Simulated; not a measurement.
# Cs on Ru(0001): change of the work function, part 4 of 4

How does one ordered layer of Cs (fcc site) change the work function of Ru(0001), and what dipole does each adsorbate carry?

Plane-wave DFT, RPBE, built-in PAW.

So far, work function, upper face (eV): step 2 (the clean slab) 4.86; step 3 (the covered slab) 1.63; step 5 (the slab at 0.25 ML, atoms frozen) 1.63; step 6 (the substrate of the 0.25 ML cell alone) 4.88; step 7 (the adsorbate layer of the 0.25 ML cell alone) 2.03.

**9. Varying the input**

This step: plane-wave DFT, RPBE, built-in PAW.

System of this step: Cs/Ru(0001). The cell holds 17 atoms: 16 Ru and 1 Cs. Its edges and angles: a = 5.400 Å, b = 5.400 Å, c = 28.198 Å, α = 90.0°, β = 90.0°, γ = 60.0°. Vacuum lies along c.

A run with a changed input: it repeats the earlier run at 0.25 ML with efield.dipole_correction from true to false and efield.amplitude to 0.2; its output block differs too.

input.yaml reads:

```yaml
crystal:
  lattice:
    - [5.4, 0.0, 0.0]
    - [2.7, 4.6765371804, 0.0]
    - [0.0, 0.0, 28.1982579302]
  atoms:
    - { symbol: Ru, position: [0.3333333333, 0.3333333333, 0.319168653] }
    - { symbol: Ru, position: [0.0, 0.0, 0.395003125] }
    - { symbol: Ru, position: [0.3333333333, 0.3333333333, 0.4722024372] }
    - { symbol: Ru, position: [0.0, 0.0, 0.5465432461] }
    - { symbol: Ru, position: [0.3333333333, 0.8333333333, 0.319168653] }
    - { symbol: Ru, position: [0.0, 0.5, 0.395003125] }
    - { symbol: Ru, position: [0.3333333333, 0.8333333333, 0.4722024372] }
    - { symbol: Ru, position: [0.0, 0.5, 0.5465432461] }
    - { symbol: Ru, position: [0.8333333333, 0.3333333333, 0.319168653] }
    - { symbol: Ru, position: [0.5, 0.0, 0.395003125] }
    - { symbol: Ru, position: [0.8333333333, 0.3333333333, 0.4722024372] }
    - { symbol: Ru, position: [0.5, 0.0, 0.5465432461] }
    - { symbol: Ru, position: [0.8333333333, 0.8333333333, 0.319168653] }
    - { symbol: Ru, position: [0.5, 0.5, 0.395003125] }
    - { symbol: Ru, position: [0.8333333333, 0.8333333333, 0.4722024372] }
    - { symbol: Ru, position: [0.5, 0.5, 0.5465432461] }
    - { symbol: Cs, position: [0.1666666667, 0.1666666667, 0.680831347] }
kpoints:
  mp_grid: { grid: [7, 7, 1] }
hamiltonian:
  xc: rpbe
scf:
  occupations: { method: fermi_dirac, width: 0.1 }
  convergence: { dr2_threshold: 1.0e-08 }
efield:
  axis: 3
  dipole_correction: false
  ramp_position: 0.97
  ramp_width: 0.06
  amplitude: 0.2
relax:
  f_tol: 0.02
  max_steps: 60
  constraints: [{ sites: [0, 1, 4, 5, 8, 9, 12, 13] }]
output:
  bader: true
  dos: { projected: true, e_range: [-8, 4] }
  write_potential: true
  write_density: true
  volumetric_format: npy
```

On the command line:

```sh
$ dft run input.yaml --threads 4 --pin off --max-ram 6144MiB --backend cpu --events-out ev --progress --plain --runs-dir out
```

Numbers of over 12 decimals in the logs are rounded to 6 here.

The log of the run:

```text
[...]
Crystal: 17 atoms, lattice volume = 712.099 Å³
Basis set: ecut = 420 eV, 13841 PW (Γ), exchange–correlation on 80×80×384 points (8 copies of the dense FFT grid, shifted against one another)
Bands: 159, of which v1, the nominal top of the filled ones, is band 133 counted from 1 (132 counted from 0)
Symmetry: 6 space group operations
[...]
k-points: 8 of 49 (time reversal used)
[...]
SCF iter   1: F=—  HF=-99856.720463 eV  |F-HF|=—  |Δ(HF+E_count)|=         —  Δρ=6.10e-2  dr2=6.74e2  ethr=1.77e-3  p=0.451 e·Å  V_vac-E_F(+/−)=6.11/1.42 eV  ⟨swp⟩=8.5  Hψ=5644  notcnv=0
[...]
SCF iter  15: F=-99849.904647 eV  HF=-99849.904647 eV  |F-HF|=1.44e-9  |Δ(HF+E_count)|=   1.15e-8  Δρ=4.21e-7  dr2=4.20e-9  ethr=3.77e-12  p=1.797 e·Å  V_vac-E_F(+/−)=4.92/1.25 eV  ⟨swp⟩=11.9  Hψ=9127  notcnv=0
SCF 1 converged in 15 iterations: F = -99849.904647 eV  dr2 = 4.20e-9
[...]
relax step   1: F+E_penalty+E_count = -99849.90464739 eV  Δ(F+E_penalty+E_count) = +0.000e0 eV  max|allowed force component| = 4.732e-1 eV/Å  Δτ_max = 0.0000 Å  (15 SCF iters, accepted)
[...]
SCF iter  10: F=-99849.943150 eV  HF=-99849.943150 eV  |F-HF|=1.16e-10  |Δ(HF+E_count)|=   7.22e-9  Δρ=3.71e-7  dr2=2.17e-9  ethr=3.77e-12  p=1.800 e·Å  V_vac-E_F(+/−)=4.91/1.24 eV  ⟨swp⟩=10.2  Hψ=8586  notcnv=0
SCF 2 converged in 10 iterations: F = -99849.943150 eV  dr2 = 2.17e-9
relax step   2: F+E_penalty+E_count = -99849.94314983 eV  Δ(F+E_penalty+E_count) = -3.850e-2 eV  max|allowed force component| = 4.540e-1 eV/Å  Δτ_max = 0.0690 Å  (10 SCF iters, accepted)
SCF iter   1: F=—  HF=-99850.022147 eV  |F-HF|=—  |Δ(HF+E_count)|=         —  Δρ=1.96e-3  dr2=2.31e-1  ethr=1.89e-3  p=1.800 e·Å  V_vac-E_F(+/−)=4.92/1.22 eV  ⟨swp⟩=4.6  Hψ=2369  notcnv=0
[...]
SCF iter  10: F=-99850.023293 eV  HF=-99850.023293 eV  |F-HF|=2.15e-9  |Δ(HF+E_count)|=   2.38e-8  Δρ=5.95e-7  dr2=6.01e-9  ethr=3.77e-12  p=1.790 e·Å  V_vac-E_F(+/−)=4.93/1.22 eV  ⟨swp⟩=10.5  Hψ=9054  notcnv=0
SCF 3 converged in 10 iterations: F = -99850.023293 eV  dr2 = 6.01e-9
relax step   3: F+E_penalty+E_count = -99850.02329295 eV  Δ(F+E_penalty+E_count) = -8.014e-2 eV  max|allowed force component| = 3.280e-1 eV/Å  Δτ_max = 0.1956 Å  (10 SCF iters, accepted)
[...]
relax step   4: F+E_penalty+E_count = -99850.06529354 eV  Δ(F+E_penalty+E_count) = -4.200e-2 eV  max|allowed force component| = 7.796e-2 eV/Å  Δτ_max = 0.1946 Å  (9 SCF iters, accepted)
[...]
relax step   5: F+E_penalty+E_count = -99850.06725745 eV  Δ(F+E_penalty+E_count) = -1.964e-3 eV  max|allowed force component| = 2.531e-2 eV/Å  Δτ_max = 0.0478 Å  (8 SCF iters, accepted)
SCF iter   1: F=—  HF=-99850.066503 eV  |F-HF|=—  |Δ(HF+E_count)|=         —  Δρ=5.13e-4  dr2=1.58e-2  ethr=1.83e-6  p=1.731 e·Å  V_vac-E_F(+/−)=5.06/1.28 eV  ⟨swp⟩=2.8  Hψ=2258  notcnv=0
[...]
SCF iter   8: F=-99850.067581 eV  HF=-99850.067581 eV  |F-HF|=9.31e-10  |Δ(HF+E_count)|=   2.00e-8  Δρ=4.11e-7  dr2=3.23e-9  ethr=3.77e-12  p=1.727 e·Å  V_vac-E_F(+/−)=5.07/1.28 eV  ⟨swp⟩=9.4  Hψ=8376  notcnv=0
SCF 6 converged in 8 iterations: F = -99850.067581 eV  dr2 = 3.23e-9
relax step   6: F+E_penalty+E_count = -99850.06758149 eV  Δ(F+E_penalty+E_count) = -3.240e-4 eV  max|allowed force component| = 8.306e-3 eV/Å  Δτ_max = 0.0063 Å  (8 SCF iters, accepted)
[...]
SCF converged after 8 iterations
Free energy (F): -99850.067581 eV
[...]
Internal energy: -99849.411782 eV  (E = F + TS)
E sigma→0 (E₀):  -99849.739682 eV
Entropy (-TS):   -0.655799 eV (-38.576 meV/atom)
Fermi energy:    5.800570 eV
Dipole field:    D = 0.438895 V/Å  (p = 1.727188 e·Å, saw-weighted)
Work function:   not extracted (applied field tilts the vacuum); planar V_es + V_field profile in the machine report
[...]
--- Forces (eV/Å), atoms counted from 1 ---
  atom   1  Ru     0.00490674     0.00283291     0.31545824
  atom   2  Ru     0.02725261     0.01573430    -0.29784636
  atom   3  Ru    -0.00105856    -0.00061116    -0.00404903
  atom   4  Ru    -0.00336179    -0.00194093    -0.00596773
  atom   5  Ru     0.00000000    -0.00566581     0.31545824
  atom   6  Ru    -0.00000000    -0.03146860    -0.29784636
  atom   7  Ru    -0.00000000     0.00122232    -0.00404903
  atom   8  Ru     0.00000000     0.00388186    -0.00596773
  atom   9  Ru    -0.00490674     0.00283291     0.31545824
  atom  10  Ru    -0.02725261     0.01573430    -0.29784636
  atom  11  Ru     0.00105856    -0.00061116    -0.00404903
  atom  12  Ru     0.00336179    -0.00194093    -0.00596773
  atom  13  Ru     0.00000000     0.00000000     0.30545263
  atom  14  Ru    -0.00000000    -0.00000000    -0.33486813
  atom  15  Ru     0.00000000     0.00000000    -0.00509728
  atom  16  Ru    -0.00000000     0.00000000     0.00340853
  atom  17  Cs     0.00000000    -0.00000000     0.00830630
  max |Σ_I F_I| component: 1.26e-5 eV/Å
--- Band table (eV; the first three rows and the last of 8) ---
  k-point 0: bands = [... 129 lower, 5.9746, 6.1981, 6.7395, 6.7395, 6.7816, 6.7816, 6.7838, 6.8831, ... 22 higher]
  k-point 1: bands = [... 129 lower, 5.9334, 6.0324, 6.4134, 6.5128, 6.5367, 6.6012, 6.6971, 6.7357, ... 22 higher]
  k-point 2: bands = [... 129 lower, 5.6637, 5.7206, 5.8287, 5.8460, 6.2157, 6.2690, 6.2728, 6.3019, ... 22 higher]
  k-point 7: bands = [... 129 lower, 5.2745, 5.4148, 5.4306, 5.4854, 5.6182, 5.6401, 6.0334, 6.2434, ... 22 higher]
--- Relaxed structure (6 steps of the walk, 6 accepted, 0 SCFs on fresh bases) ---
  F+E_penalty+E_count = -99850.06758149 eV   max|allowed force component| = 8.306e-3 eV/Å
  atoms:
    - { symbol: Ru, position: [0.333333, 0.333333, 0.319168653] }
[...]
- { symbol: Ru, position: [0.333664, 0.333664, 0.472200] }
    - { symbol: Ru, position: [-0.00166793, -0.00166793, 0.546729] }
    - { symbol: Ru, position: [0.333333, 0.833333, 0.319168653] }
    - { symbol: Ru, position: [5.551115123125783e-17, 0.5, 0.395003125] }
    - { symbol: Ru, position: [0.333664, 0.832672, 0.472200] }
    - { symbol: Ru, position: [-0.00166793, 0.503336, 0.546729] }
    - { symbol: Ru, position: [0.833333, 0.333333, 0.319168653] }
    - { symbol: Ru, position: [0.5, 2.6667121670171404e-17, 0.395003125] }
    - { symbol: Ru, position: [0.832672, 0.333664, 0.472200] }
    - { symbol: Ru, position: [0.503336, -0.00166793, 0.546729] }
    - { symbol: Ru, position: [0.833333, 0.833333, 0.319168653] }
    - { symbol: Ru, position: [0.5, 0.5, 0.395003125] }
    - { symbol: Ru, position: [0.833333, 0.833333, 0.471952] }
    - { symbol: Ru, position: [0.5, 0.5, 0.547569] }
    - { symbol: Cs, position: [0.166667, 0.166667, 0.662636] }
--- Bader charges: 17 sites ---
  site symbol  charge [e]  shift [e]
     0     Ru     -0.0735     0.0000
     1     Ru      0.0487     0.0000
     2     Ru      0.0464     0.0000
     3     Ru     -0.1839     0.0000
     4     Ru     -0.0736     0.0000
     5     Ru      0.0487     0.0000
     6     Ru      0.0465     0.0000
     7     Ru     -0.1838     0.0000
     8     Ru     -0.0736     0.0000
     9     Ru      0.0487     0.0000
    10     Ru      0.0465     0.0000
    11     Ru     -0.1838     0.0000
    12     Ru     -0.0744     0.0000
    13     Ru      0.0499     0.0000
    14     Ru      0.0515     0.0001
    15     Ru     -0.1823     0.0000
    16     Cs      0.6420     0.0000
  estimated error of the sums over rays = 3.5e-4 e
```

Wall time 7.9 min (4 threads of Arm Neoverse N1, shared host); peak memory 2.8 GiB; 27 min of CPU time.

| quantity | this run | earlier run | difference |
| --- | --- | --- | --- |
| dipole along the normal (e·Å) | 1.727 | 0.4559 | 1.3 |

The applied field differs between the two, so the dipoles differ in any case.

With the dipole correction off, the periodic images add a field of their own to the typed one.

These numbers are not those of the isolated slab.

**10. Varying the input: scf.occupations.method = "gaussian"**

System of this step: Ru(0001). The cell holds 4 atoms: 4 Ru. Its edges and angles: a = 2.700 Å, b = 2.700 Å, c = 24.415 Å, α = 90.0°, β = 90.0°, γ = 60.0°. Vacuum lies along c.

Another changed input: it repeats the earlier run at 0 ML with scf.occupations.method from fermi_dirac to gaussian.

input.yaml reads:

```yaml
crystal:
  lattice:
    - [2.7, 0.0, 0.0]
    - [1.35, 2.3382685902, 0.0]
    - [0.0, 0.0, 24.4152]
  atoms:
    - { symbol: Ru, position: [0.6666666667, 0.6666666667, 0.3686228251] }
    - { symbol: Ru, position: [0.0, 0.0, 0.4562076084] }
    - { symbol: Ru, position: [0.6666666667, 0.6666666667, 0.5437923916] }
    - { symbol: Ru, position: [0.0, 0.0, 0.6313771749] }
kpoints:
  mp_grid: { grid: [13, 13, 1] }
hamiltonian:
  xc: rpbe
scf:
  occupations: { method: gaussian, width: 0.1 }
  convergence: { dr2_threshold: 1.0e-08 }
efield:
  axis: 3
  dipole_correction: true
  ramp_position: 0.97
  ramp_width: 0.06
relax:
  f_tol: 0.02
  max_steps: 60
  constraints: [{ sites: [0, 1] }]
output:
  write_potential: true
  write_density: true
  volumetric_format: npy
```

The log of the run:

```text
[...]
Crystal: 4 atoms, lattice volume = 154.141 Å³
Basis set: ecut = 420 eV, 3063 PW (Γ), exchange–correlation on 40×40×360 points (8 copies of the dense FFT grid, shifted against one another)
Bands: 39, of which v1, the nominal top of the filled ones, is band 32 counted from 1 (31 counted from 0)
Symmetry: 6 space group operations
k-points: 21 of 169 (time reversal used)
[...]
SCF iter   1: F=—  HF=-23541.986871 eV  |F-HF|=—  |Δ(HF+E_count)|=         —  Δρ=8.00e-3  dr2=3.17e-1  ethr=1.77e-3  p=0.000 e·Å  D=2.55e-14 V/Å  ΔV_dip=-0.00 eV  dr2_dipole=1.09e-7  V_vac-E_F(+/−)=4.66/4.66 eV  ⟨swp⟩=7.6  Hψ=3628  notcnv=0
[...]
SCF iter   9: F=-23541.983628 eV  HF=-23541.983628 eV  |F-HF|=2.26e-9  |Δ(HF+E_count)|=   4.26e-8  Δρ=6.06e-7  dr2=4.32e-10  ethr=1.56e-11  p=-0.000 e·Å  D=-1.05e-7 V/Å  ΔV_dip=0.00 eV  dr2_dipole=6.49e-12  V_vac-E_F(+/−)=4.91/4.91 eV  ⟨swp⟩=10.3  Hψ=5845  notcnv=0
SCF 1 converged in 9 iterations: F = -23541.983628 eV  dr2 = 4.32e-10
[...]
relax step   1: F+E_penalty+E_count = -23541.98362802 eV  Δ(F+E_penalty+E_count) = +0.000e0 eV  max|allowed force component| = 5.224e-1 eV/Å  Δτ_max = 0.0000 Å  (9 SCF iters, accepted)
[...]
SCF iter   9: F=-23541.993385 eV  HF=-23541.993385 eV  |F-HF|=6.18e-10  |Δ(HF+E_count)|=   2.63e-8  Δρ=1.03e-6  dr2=3.27e-9  ethr=1.56e-11  p=0.001 e·Å  D=8.86e-4 V/Å  ΔV_dip=-0.02 eV  dr2_dipole=1.76e-10  V_vac-E_F(+/−)=4.86/4.88 eV  ⟨swp⟩=10.0  Hψ=5665  notcnv=0
SCF 2 converged in 9 iterations: F = -23541.993385 eV  dr2 = 3.27e-9
relax step   2: F+E_penalty+E_count = -23541.99338454 eV  Δ(F+E_penalty+E_count) = -9.757e-3 eV  max|allowed force component| = 1.071e-1 eV/Å  Δτ_max = 0.0318 Å  (9 SCF iters, accepted)
SCF iter   1: F=—  HF=-23541.994146 eV  |F-HF|=—  |Δ(HF+E_count)|=         —  Δρ=8.77e-4  dr2=7.13e-3  ethr=2.28e-5  p=0.001 e·Å  D=8.86e-4 V/Å  ΔV_dip=-0.02 eV  dr2_dipole=2.02e-3  V_vac-E_F(+/−)=4.86/4.88 eV  ⟨swp⟩=2.0  Hψ=1497  notcnv=0  defer=24
[...]
SCF iter   8: F=-23541.993954 eV  HF=-23541.993954 eV  |F-HF|=5.25e-9  |Δ(HF+E_count)|=   1.53e-8  Δρ=6.38e-7  dr2=2.23e-9  ethr=1.56e-11  p=0.001 e·Å  D=6.80e-4 V/Å  ΔV_dip=-0.02 eV  dr2_dipole=1.92e-11  V_vac-E_F(+/−)=4.87/4.89 eV  ⟨swp⟩=10.0  Hψ=5516  notcnv=0
SCF 3 converged in 8 iterations: F = -23541.993954 eV  dr2 = 2.23e-9
relax step   3: F+E_penalty+E_count = -23541.99395412 eV  Δ(F+E_penalty+E_count) = -5.696e-4 eV  max|allowed force component| = 1.035e-2 eV/Å  Δτ_max = 0.0124 Å  (8 SCF iters, accepted)
[...]
SCF converged after 8 iterations
Free energy (F): -23541.993954 eV
[...]
Internal energy: -23541.966751 eV  (E = F + TS)
E sigma→0 (E₀):  -23541.980353 eV
Entropy (-TS):   -0.027203 eV (-6.801 meV/atom)
Fermi energy:    5.220156 eV
Dipole field:    D = 0.000687 V/Å  (p = 0.000585 e·Å, saw-weighted, corrected)
Work function:   Φ+ = 4.8699 eV   Φ− = 4.8867 eV
[...]
--- Forces (eV/Å), atoms counted from 1 ---
  atom   1  Ru     0.00000000    -0.00000000     0.38963171
  atom   2  Ru    -0.00000000     0.00000000    -0.37256700
  atom   3  Ru     0.00000000    -0.00000000    -0.00673280
  atom   4  Ru    -0.00000000    -0.00000000    -0.01034595
  max |Σ_I F_I| component: 1.40e-5 eV/Å
--- Band table (eV; the first three rows and the last of 21) ---
  k-point 0: bands = [... 28 lower, 3.2436, 3.2436, 3.4455, 4.4168, 4.4168, 5.3163, 5.3656, 5.3656, ... 3 higher]
  k-point 1: bands = [... 28 lower, 3.2640, 3.3868, 3.5053, 4.2675, 4.3624, 4.8808, 5.1464, 5.3149, ... 3 higher]
  k-point 2: bands = [... 28 lower, 3.3680, 3.5707, 3.8070, 3.8272, 4.2695, 4.4064, 4.9347, 5.2240, ... 3 higher]
  k-point 20: bands = [... 28 lower, 3.3069, 3.9593, 4.5932, 5.7608, 5.7842, 5.9517, 6.3615, 6.5337, ... 3 higher]
--- Relaxed structure (3 steps of the walk, 3 accepted, 0 SCFs on fresh bases) ---
  F+E_penalty+E_count = -23541.99395412 eV   max|allowed force component| = 1.035e-2 eV/Å
  atoms:
    - { symbol: Ru, position: [0.666667, 0.666667, 0.3686228251] }
    - { symbol: Ru, position: [0.0, 0.0, 0.456208] }
    - { symbol: Ru, position: [0.666667, 0.666667, 0.545113] }
    - { symbol: Ru, position: [-4.515948173441199e-19, 0, 0.630927] }
```

Run time: 23 s. Hardware: 4 threads; peak memory 0.46 GiB; 79 s of CPU time.

Step by step:

```csv
step,energy less that of the first step (eV),largest force component (eV/Å)
1,0.0000,0.5224
2,-0.0098,0.1071
3,-0.0103,0.0103
```

The run keeps the 6 symmetry operations that it works with, so distortions that break them were not tested.

The atoms that moved most (Å):

```
atom     dx     dy      dz  length
 Ru3  0.000  0.000   0.032   0.032
 Ru4  0.000  0.000  -0.011   0.011
```

Final coordinates:

```xyz
4
Lattice="2.7000 0.0000 0.0000 1.3500 2.3383 0.0000 0.0000 0.0000 24.4152" Properties=species:S:1:pos:R:3
Ru    2.7000    1.5588    9.0000
Ru    0.0000    0.0000   11.1384
Ru    2.7000    1.5588   13.3090
Ru    0.0000    0.0000   15.4042
```

This step gave:

| Item | Value |
| --- | --- |
| energy at zero smearing | -23541.9804 eV |
| work function, upper face | 4.870 eV |
| dipole along the normal | 5.85e-4 e·Å |

```
                      quantity  this run  earlier run  difference
work function, upper face (eV)     4.870        4.864      0.0061
 dipole along the normal (e·Å)   5.85e-4      7.96e-4     -2.1e-4
```

What moves beyond 0.01 in its unit (for the dipole 0.5 % and 5e-5 e·Å): dipole along the normal (-0.000211 e·Å).

**11. What came out**

* work function of the clean face: 4.86 eV
* work function at 0.25 ML: 1.63 eV
* dipole per adsorbate at 0.25 ML, positive end outwards: 2.17 D
* step of the potential from the moved charge at 0.25 ML, upper less lower side, atoms held: -3.24 eV

In words: Cs lowers the work function of Ru(0001) at the lowest coverage, by 3.23 eV: the adsorbate layer has its positive end outwards. One coverage alone was completed, so no trend follows. The slab has 4 layers, at the tabulated experimental lattice constant, one starting site was run, and quantum-size effects of a slab this thin can reach one or two tenths of an eV.

[Logs are printed without paths, hosts, clocks, repeated set-up lines and the standing remarks that a program may print on its own settings, such as how far it seeks lower states.]

[Hosts, paths, dates, database ids (printed as entryN), source tags and the programs' standing remarks are cut or masked in the printed files.]

[Maps of the electrostatic potential energy from the program leave out the sawtooth potential of an applied field or a dipole correction, so their vacuum need not be flat; planar profiles and work functions include it.]
